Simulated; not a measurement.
# Rh(111) / 3 layers Os(0001) / Rh(111): conductance against the thread count

Aim: how far does the thread count move the conductance of Rh(111) / 3 layers Os(0001) / Rh(111), and what does each rung cost?

Method: plane-wave DFT, PBE, PAW files; ballistic transport by layer matching (Landauer), zero bias.

**1. Starting point**

The cell holds 11 atoms: 8 Rh and 3 Os. Its edges and angles: a = 2.689 Å, b = 2.689 Å, c = 24.264 Å, α = 90.0°, β = 90.0°, γ = 120.0°. It derives from Rh and Os. Regions: lead, 8 atoms (8 Rh); films, 3 atoms (3 Os). The structure is stacked along c, and the current runs across the ab planes.

**2. Rung 1**

This rung of a ladder sets the thread count to 1. Energies from -0.27 to 0.27 eV in steps of 0.036 eV cover the slope of the Fermi function at 300 K, so the program can form a conductance.

File input.yaml:

```yaml
crystal:
  lattice:
    - [2.6891977995, 0.0, 0.0]
    - [-1.3445988998, 2.3289136102, 0.0]
    - [0.0, 0.0, 24.2635042524]
  atoms:
    - { symbol: Rh, position: [0.0, 0.0, 0.0452473968] }
    - { symbol: Rh, position: [0.3333333333, 0.6666666667, 0.1357421904] }
    - { symbol: Rh, position: [0.6666666667, 0.3333333333, 0.2262369839] }
    - { symbol: Rh, position: [0.0, 0.0, 0.3167317775] }
    - { symbol: Os, position: [0.3333333333, 0.6666666667, 0.4079861162] }
    - { symbol: Os, position: [0.6666666667, 0.3333333333, 0.5] }
    - { symbol: Os, position: [0.3333333333, 0.6666666667, 0.5920138838] }
    - { symbol: Rh, position: [0.6666666667, 0.3333333333, 0.6832682225] }
    - { symbol: Rh, position: [0.0, 0.0, 0.7737630161] }
    - { symbol: Rh, position: [0.3333333333, 0.6666666667, 0.8642578096] }
    - { symbol: Rh, position: [0.6666666667, 0.3333333333, 0.9547526032] }
kpoints:
  mp_grid: { grid: [13, 13, 1] }
hamiltonian:
  xc: pbe
scf:
  occupations: { method: fermi_dirac, width: 0.1 }
output:
  transmission:
    leads: [[0, 1]]
    kmesh: [20, 20]
    e_range: [-0.27, 0.27]
    de: 0.036
```

Command:

```
$ dft run input.yaml --threads 1 --pin off --max-ram 12288MiB --backend cpu --events-out ev --progress --plain --runs-dir out
```

Numbers of over 12 decimals in the logs are rounded to 6 here.

The program printed:

```text
Engine: dft, x86_64-unknown-linux-gnu
Pseudopotentials: kind: paw
Pseudopotential: Rh, paw, valence charge 17, recommended cutoff 420 eV (normal), Rh.paw
Pseudopotential: Os, paw, valence charge 16, recommended cutoff 420 eV (normal), Os.paw
Functional definition: PBE
  parameter kappa = 0.804
  parameter beta = 0.066725
  exchange = pbe_x(kappa = kappa, mu = beta*pi^2/3)
  correlation = pbe_c(beta = beta)
Crystal: 11 atoms, lattice volume = 151.960 Å³
Basis set: ecut = 420 eV, 3015 PW (Γ)
Bands: 111, of which v1, the nominal top of the filled ones, is band 92 counted from 1 (91 counted from 0)
Symmetry: 6 space group operations
Space group: P3m1 (ITA 156), of the structure as read, at distance tolerance 5.3e-5 Å
k-points: 21 of 169 (time reversal used)
Non-local potential: Rh, projectors of the file, l = 0: 3, l = 1: 2, l = 2: 2, l = 3: 1
Non-local potential: Os, projectors of the file, l = 0: 3, l = 1: 2, l = 2: 2, l = 3: 1
PAW form: soft (Blöchl's): semilocal exchange-correlation on the pseudo side does not see the compensation charge
PAW one-centre angular grid: Rh, 590 points (default); XC on 64 Gauss nodes
PAW one-centre angular grid: Os, 590 points (default); XC on 64 Gauss nodes
Initial density: superposition of atomic densities (neutral atoms: chi_scale 0, normalization atom), corrected by the library's trained network
Initial wavefunctions: pseudopotential atomic-orbital guess
Functional: x = pbe(κ = 0.804, μ = 0.219515), c = pbe(β = 0.066725)
SCF iter   1: F=—  HF=-85376.685106 eV  |F-HF|=—  |Δ(HF+E_count)|=         —  Δρ=1.07e-2  dr2=2.52e0  ethr=1.77e-3  ⟨swp⟩=5.1  Hψ=7271  notcnv=0  defer=32
preconditioner: auto → Kerker (q_TF=auto, 2.817 Å⁻¹)  [metal: Δε(μ)=0.014 eV  Ē_g=6.212 eV  σ=0.100 eV  W_gap=0.03  n_scr=62 (ndim 8)  ℏωp=29.5 eV  f_vac=0.000  D(μ)=12.71/eV (n_scr^D=156)]
SCF iter   2: F=—  HF=-85376.677666 eV  |F-HF|=—  |Δ(HF+E_count)|=   7.44e-3  Δρ=5.27e-3  dr2=7.97e-1  ethr=1.37e-3  ⟨swp⟩=1.1  Hψ=2691  notcnv=0  defer=29
SCF iter   3: F=—  HF=-85376.672482 eV  |F-HF|=—  |Δ(HF+E_count)|=   5.18e-3  Δρ=8.59e-4  dr2=3.72e-2  ethr=4.33e-4  ⟨swp⟩=1.0  Hψ=2296  notcnv=0  defer=29
SCF iter   4: F=—  HF=-85376.671792 eV  |F-HF|=—  |Δ(HF+E_count)|=   6.90e-4  Δρ=2.66e-4  dr2=1.55e-3  ethr=2.02e-5  ⟨swp⟩=1.0  Hψ=2296  notcnv=0  defer=29
SCF iter   5: F=—  HF=-85376.671782 eV  |F-HF|=—  |Δ(HF+E_count)|=   1.03e-5  Δρ=8.66e-5  dr2=1.73e-4  ethr=8.42e-7  ⟨swp⟩=1.0  Hψ=2296  notcnv=0  defer=29
SCF iter   6: F=—  HF=-85376.671779 eV  |F-HF|=—  |Δ(HF+E_count)|=   3.24e-6  Δρ=2.22e-5  dr2=5.43e-6  ethr=9.41e-8  ⟨swp⟩=1.0  Hψ=2296  notcnv=0  defer=29
SCF iter   7: F=—  HF=-85376.671798 eV  |F-HF|=—  |Δ(HF+E_count)|=   1.93e-5  Δρ=7.83e-6  dr2=7.18e-7  ethr=2.95e-9  ⟨swp⟩=1.5  Hψ=2338  notcnv=0  defer=29
SCF iter   8: F=—  HF=-85376.671798 eV  |F-HF|=—  |Δ(HF+E_count)|=   2.52e-8  Δρ=3.35e-6  dr2=1.63e-7  ethr=5.43e-11  ⟨swp⟩=7.0  Hψ=5134  notcnv=0
SCF iter   9: F=-85376.671798 eV  HF=-85376.671798 eV  |F-HF|=1.79e-8  |Δ(HF+E_count)|=  8.44e-10  Δρ=9.76e-7  dr2=1.84e-8  ethr=5.43e-11  ⟨swp⟩=2.0  Hψ=3912  notcnv=0
SCF 1 converged in 9 iterations: F = -85376.671798 eV  dr2 = 1.84e-8
  greatest PAW one-centre occupation: 1.000 electrons in one spin orbital (limit 2), on the Os atom at site 5 (counted from 0), in its partial waves of l = 0
transmission: 198 of 1980 steps passed
transmission: 396 of 1980 steps passed
[...]
transmission: 1980 of 1980 steps passed
SCF converged after 9 iterations
Free energy (F): -85376.671798 eV
Harris-Foulkes:  -85376.671798 eV  (|F-HF|=1.79e-8)
Internal energy: -85376.253649 eV  (E = F + TS)
E sigma→0 (E₀):  -85376.462723 eV
Entropy (-TS):   -0.418149 eV (-38.014 meV/atom)
Fermi energy:    23.403990 eV
--- Per-component energies (eV) ---
  E_band       = -864.077935
  E_kinetic    = 6276.926471
  E_local      = -15333.635456  (includes V_loc(G=0)·N_el)
  E_nonlocal   = 2830.541163
  E_hartree    = 5621.473466
  E_xc         = -2577.653834
  E_vxc        = -3083.958965  (∫ρ·V_xc dr)
  E_paw        = -55730.563296  (= ΣΔE_a)
  E_vpaw       = -2796.899478  (= ΣTr[D̂ρ^β])
  E_aug_tail   = 0.006544  (compensation charges beyond the density's cutoff)
  E_ewald      = -26463.348706
  E_smearing   = -0.418149  (= −TS)
  E_closure    = -0.000000  (closes the sum)
  Σ components = -85376.671798   (vs F -85376.671798, Δ=0.00e0)
--- Band table (eV; the first three rows and the last of 21) ---
  k-point 0: bands = [... 88 lower, 22.3449, 22.3449, 22.3757, 22.3757, 22.4138, 22.4138, 22.6205, 22.6205, ... 15 higher]
  k-point 1: bands = [... 88 lower, 22.1421, 22.1423, 22.2667, 22.3433, 22.3978, 22.4854, 22.5217, 22.5322, ... 15 higher]
  k-point 2: bands = [... 88 lower, 21.6755, 21.6785, 22.0510, 22.0579, 22.2379, 22.3171, 22.4741, 22.5387, ... 15 higher]
  k-point 20: bands = [... 88 lower, 23.2638, 23.5934, 23.6232, 23.6557, 23.7170, 23.8005, 23.9489, 24.1758, ... 15 higher]
--- Transmission ---
  basis      : 55 plane waves across, 45 finite elements along
  points     : 44, standing for a mesh of 20 x 20
  filling    : by the input's occupations and mesh, since the crystals that have channels conduct as metals do. If one of these is a semiconductor, that mesh has misplaced its level
  energies   : 16 from -0.270000 to 0.270000 eV about the Fermi level, 0.036000 eV apart; the leads are filled to 0.000000 eV, and channels, transmission and decay are at 0.018000 eV
  crystal 0  : Rh1, at the sites [0, 1], period 2.1957 Å, over 17.57 Å; its Hamiltonian steps by up to 6.0 meV
    offset         : up to 0.0000 Å between an atom of the period and one for which it stands
    filled         : 1.3 meV over the level at which it is neutral
    channels       : 1.800000e0 a spin
    conductance    : 2.1669e15 S/m² at 300 K; may be off by some 0.0 % by where its bands' edges are placed, 5.5 % from the k-mesh, 0.1 % from the distance to neutral
  junction   : crystal 0 to crystal 0, 0.70 to 22.77 Å
    transmission   : 9.046079e-1 a spin
    conductance    : 1.1042e15 S/m² at 300 K (1.0694e15 on every other point, 1.0995e15 on every other energy)
    error estimate : 0.4 % from the energy spacing and 0.0 % from band edges of the leads and from resonances (wavevectors taken as independent; lower de), 7.9 % from the k-mesh, 1.9 % from the steps of its leads' Hamiltonians or their offsets (lay more layers), 0.0 % from the distance to neutral
    resistance     : 4.4412e-4 Ω µm² beyond half of each lead's own
```

It took 98 s on 1 thread of Intel Xeon Platinum 8259CL at 2.50GHz (Skylake/Cascade Lake), shared host; peak memory 0.61 GiB.

The column dr2 measures how far the density is from self-consistency, as an energy; F and HF (Harris–Foulkes) agree once it is small.

This step gave:

| Property | Result |
| --- | --- |
| free energy | -85376.6718 eV |
| energy at zero smearing | -85376.4627 eV |
| Fermi energy | 23.40 eV |
| cell area | 6.263 Å² |
| step of the lead's potential | 6 meV |
| ballistic conductance of the lead | 2.17e15 S/m² |
| estimated errors of the lead's conductance | 0, 5.5, 0.1 % (band edges, k-mesh, distance from neutral) |
| lead conductance per cell | 1.752 G₀ |
| conductance of the junction | 1.10e15 S/m² |
| junction conductance per cell | 0.8925 G₀ |
| estimated errors of the junction's conductance | 0.4, 0, 7.9, 1.9, 0 % (energy step, band edges, k-mesh, leads' steps, distance from neutral) |
| area resistance that the stack adds (contact term taken off, spin by spin) | 0.4441 fΩ m² |

Per spin. Table of transmission, zone mean by energy, zero at the Fermi level:

| energy (eV) | transmission, zone mean |
| --- | --- |
| -0.270 | 0.924 |
| -0.234 | 0.931 |
| -0.198 | 0.904 |
| -0.162 | 0.911 |
| -0.126 | 0.894 |
| -0.090 | 0.889 |
| -0.054 | 0.873 |
| -0.018 | 0.893 |
| 0.018 | 0.905 |
| 0.054 | 0.890 |
| 0.090 | 0.892 |
| 0.126 | 0.887 |
| 0.162 | 0.876 |
| 0.198 | 0.877 |
| 0.234 | 0.870 |
| 0.270 | 0.863 |

Per spin. The open channels, zone mean, lead by energy, zero at the Fermi level:

| energy (eV) | open channels, zone mean, lead |
| --- | --- |
| -0.270 | 1.8 |
| -0.234 | 1.83 |
| -0.198 | 1.81 |
| -0.162 | 1.77 |
| -0.126 | 1.68 |
| -0.090 | 1.70 |
| -0.054 | 1.68 |
| -0.018 | 1.71 |
| 0.018 | 1.8 |
| 0.054 | 1.77 |
| 0.090 | 1.89 |
| 0.126 | 1.91 |
| 0.162 | 1.92 |
| 0.198 | 1.89 |
| 0.234 | 1.95 |
| 0.270 | 2.01 |

Transmission over k1 and k2. At -0.0180 eV from the Fermi level (the log's summary may quote the solved energy on the other side of it).

Values, 12 rows by 16 columns, each cell a mean:
```
1.22 1.52 1.06 0.56 0.27 0.23 0.69 1.08 1.62 1.08 0.37 0.06 0.45 0.46 0.09 0.44
0.42 0.92 0.84 0.96 1.16 1.10 1.17 1.05 0.83 1.02 0.48 0.09 0.46 0.62 0.46 0.21
0.04 0.36 1.03 1.09 1.41 1.00 0.80 1.19 1.42 1.10 0.69 0.16 0.26 0.55 0.55 0.45
0.10 0.23 1.03 0.79 1.37 1.74 1.54 1.56 1.77 1.23 0.98 0.81 0.25 0.10 0.06 0.06
0.84 0.85 1.17 0.85 1.12 1.52 1.56 1.51 1.57 1.47 1.12 1.01 1.09 0.80 0.82 0.79
1.81 1.48 0.87 1.00 1.70 1.74 1.58 1.46 1.59 1.50 1.63 1.73 1.40 0.94 0.96 1.64
1.08 1.08 1.04 0.98 1.18 1.23 1.43 1.52 1.49 1.49 1.54 1.53 1.18 1.00 1.06 1.08
0.28 0.20 0.28 0.29 0.70 0.97 0.90 1.46 1.69 1.54 1.60 1.64 0.94 0.95 0.90 0.36
0.06 0.27 0.26 0.26 0.10 0.47 1.05 1.18 1.79 1.37 1.16 1.57 1.51 1.12 0.81 0.23
0.13 0.46 0.61 0.73 0.33 0.10 0.63 1.00 0.91 1.00 0.95 1.00 1.16 0.99 0.90 0.59
0.71 0.16 0.25 0.68 0.33 0.04 0.58 1.11 1.16 1.04 0.77 0.49 0.63 0.83 1.01 1.29
1.67 0.87 0.32 0.17 0.14 0.08 0.60 1.13 2.01 1.10 0.49 0.10 0.08 0.25 0.83 1.46
```
Columns: k1 (b1) from -0.5 to 0.45; rows upwards: k2 (b2) from -0.5 to 0.45.

The lead's potential steps by 6 meV from period to period, small in itself. The program estimates the junction's conductance to 7.9 % from the k-mesh, 0 % from the leads' distance from neutral and 1.9 % from their steps.

By hand: 1/G − 1/G_lead = 1/1.104 − 1/2.167 = 0.444 fΩ m² with G in 10¹⁵ S/m².

**3. Rung 2**

This rung of a ladder sets the thread count to 2.

input.yaml is that of step 2.

Command:

```
$ dft run input.yaml --threads 2 --pin off --max-ram 12288MiB --backend cpu --events-out ev --progress --plain --runs-dir out
```

The program printed:

```text
[...]
Crystal: 11 atoms, lattice volume = 151.960 Å³
Basis set: ecut = 420 eV, 3015 PW (Γ)
Bands: 111, of which v1, the nominal top of the filled ones, is band 92 counted from 1 (91 counted from 0)
[... 1 set-up line as in the run before ...]
[...]
k-points: 21 of 169 (time reversal used)
[...]
--- Transmission ---
  basis      : 55 plane waves across, 45 finite elements along
  points     : 44, standing for a mesh of 20 x 20
[...]
filled         : 1.3 meV over the level at which it is neutral
    channels       : 1.800000e0 a spin
[...]
junction   : crystal 0 to crystal 0, 0.70 to 22.77 Å
    transmission   : 9.046079e-1 a spin
[...]
resistance     : 4.4412e-4 Ω µm² beyond half of each lead's own
[key lines of the parts left out:]
SCF converged after 9 iterations
Free energy (F): -85376.671798 eV
Fermi energy:    23.403990 eV
```

The job ended after 79 s (2 threads; peak memory 0.67 GiB; 1.8 min of CPU time).

Per spin. The transmission, zone mean by energy, zero at the Fermi level:

(Unchanged from step 2.)

The conductance of the junction is 1.1e15 S/m², 0 % under the 1.1e15 S/m² of the last finished run, within the error estimates, leads' steps apart, of 7.9 and 7.9 %.

**4. Rung 3**

This rung of a ladder sets the thread count to 4.

input.yaml is that of step 3.

Command:

```
$ dft run input.yaml --threads 4 --pin off --max-ram 12288MiB --backend cpu --events-out ev --progress --plain --runs-dir out
```

The program printed:

```text
[...]
Crystal: 11 atoms, lattice volume = 151.960 Å³
Basis set: ecut = 420 eV, 3015 PW (Γ)
Bands: 111, of which v1, the nominal top of the filled ones, is band 92 counted from 1 (91 counted from 0)
[... 1 set-up line as in the run before ...]
[...]
k-points: 21 of 169 (time reversal used)
[...]
--- Transmission ---
  basis      : 55 plane waves across, 45 finite elements along
  points     : 44, standing for a mesh of 20 x 20
[...]
filled         : 1.3 meV over the level at which it is neutral
    channels       : 1.800000e0 a spin
[...]
junction   : crystal 0 to crystal 0, 0.70 to 22.77 Å
    transmission   : 9.046079e-1 a spin
[...]
resistance     : 4.4412e-4 Ω µm² beyond half of each lead's own
[key lines of the parts left out:]
SCF converged after 9 iterations
Free energy (F): -85376.671798 eV
Fermi energy:    23.403990 eV
```

The job ended after 36 s (4 threads; peak memory 0.81 GiB; 1.9 min of CPU time).

Per spin. Transmission, zone mean against energy, zero at the Fermi level:

(Unchanged from step 2.)

The conductance of the junction is 1.1e15 S/m², 0 % under the 1.1e15 S/m² of the last finished run, within the error estimates, leads' steps apart, of 7.9 and 7.9 %.

**5. Rung 4**

This rung of a ladder sets the thread count to 8.

input.yaml is that of step 4.

Command:

```
$ dft run input.yaml --threads 8 --pin off --max-ram 12288MiB --backend cpu --events-out ev --progress --plain --runs-dir out
```

The program printed:

```text
[...]
Crystal: 11 atoms, lattice volume = 151.960 Å³
Basis set: ecut = 420 eV, 3015 PW (Γ)
Bands: 111, of which v1, the nominal top of the filled ones, is band 92 counted from 1 (91 counted from 0)
[... 1 set-up line as in the run before ...]
[...]
k-points: 21 of 169 (time reversal used)
[...]
--- Transmission ---
  basis      : 55 plane waves across, 45 finite elements along
  points     : 44, standing for a mesh of 20 x 20
[...]
filled         : 1.3 meV over the level at which it is neutral
    channels       : 1.800000e0 a spin
[...]
junction   : crystal 0 to crystal 0, 0.70 to 22.77 Å
    transmission   : 9.046079e-1 a spin
[...]
resistance     : 4.4412e-4 Ω µm² beyond half of each lead's own
[key lines of the parts left out:]
SCF converged after 9 iterations
Free energy (F): -85376.671798 eV
Fermi energy:    23.403990 eV
```

Elapsed: 19 s, on 8 threads; peak memory 1.1 GiB.

Per spin. Transmission, zone mean against energy, zero at the Fermi level:

(Unchanged from step 2.)

The conductance of the junction is 1.1e15 S/m², 0 % under the 1.1e15 S/m² of the last finished run, within the error estimates, leads' steps apart, of 7.9 and 7.9 %.

**6. All levels side by side**

Times are wall times on the hardware named with each run. The runs compared:

| no. | rung | conductance of the junction (S/m²) | area resistance that the stack adds (contact term taken off, spin by spin) (fΩ m²) | time | memory (GiB) |
| --- | --- | --- | --- | --- | --- |
| 1 | 1 | 1.10e15 | 0.4441 | 98 s | 0.61 |
| 2 | 2 | 1.10e15 | 0.4441 | 79 s | 0.67 |
| 3 | 4 | 1.10e15 | 0.4441 | 36 s | 0.81 |
| 4 | 8 | 1.10e15 | 0.4441 | 19 s | 1.1 |

The runs together. Table of transmission, zone mean, 1 = 2 = 4 = 8 by energy, zero at the Fermi level:

| energy (eV) | transmission, zone mean, 1 = 2 = 4 = 8 |
| --- | --- |
| -0.270 | 0.924 |
| -0.234 | 0.931 |
| -0.198 | 0.904 |
| -0.162 | 0.911 |
| -0.126 | 0.894 |
| -0.090 | 0.889 |
| -0.054 | 0.873 |
| -0.018 | 0.893 |
| 0.018 | 0.905 |
| 0.054 | 0.890 |
| 0.090 | 0.892 |
| 0.126 | 0.887 |
| 0.162 | 0.876 |
| 0.198 | 0.877 |
| 0.234 | 0.870 |
| 0.270 | 0.863 |

**7. Results**

| Item | Value |
| --- | --- |
| conductance, thread count 1 | 1.104×10¹⁵ S/m² |
| conductance, thread count 2 | 1.104×10¹⁵ S/m² |
| conductance, thread count 4 | 1.104×10¹⁵ S/m² |
| conductance, thread count 8 | 1.104×10¹⁵ S/m² |

What this shows: Over the ladder the conductance spans 0 %. From 1 to 8 threads the wall time goes from 98 s to 19 s, a factor of 5.1; the host was shared, so this is rough. The conductance moves by 0 % at most.

[Logs are printed without paths, hosts, clocks, repeated set-up lines and the standing remarks that a program may print on its own settings, such as how far it seeks lower states.]

[Hosts, paths, dates, database ids (printed as entryN), source tags and the programs' standing remarks are cut or masked in the printed files.]
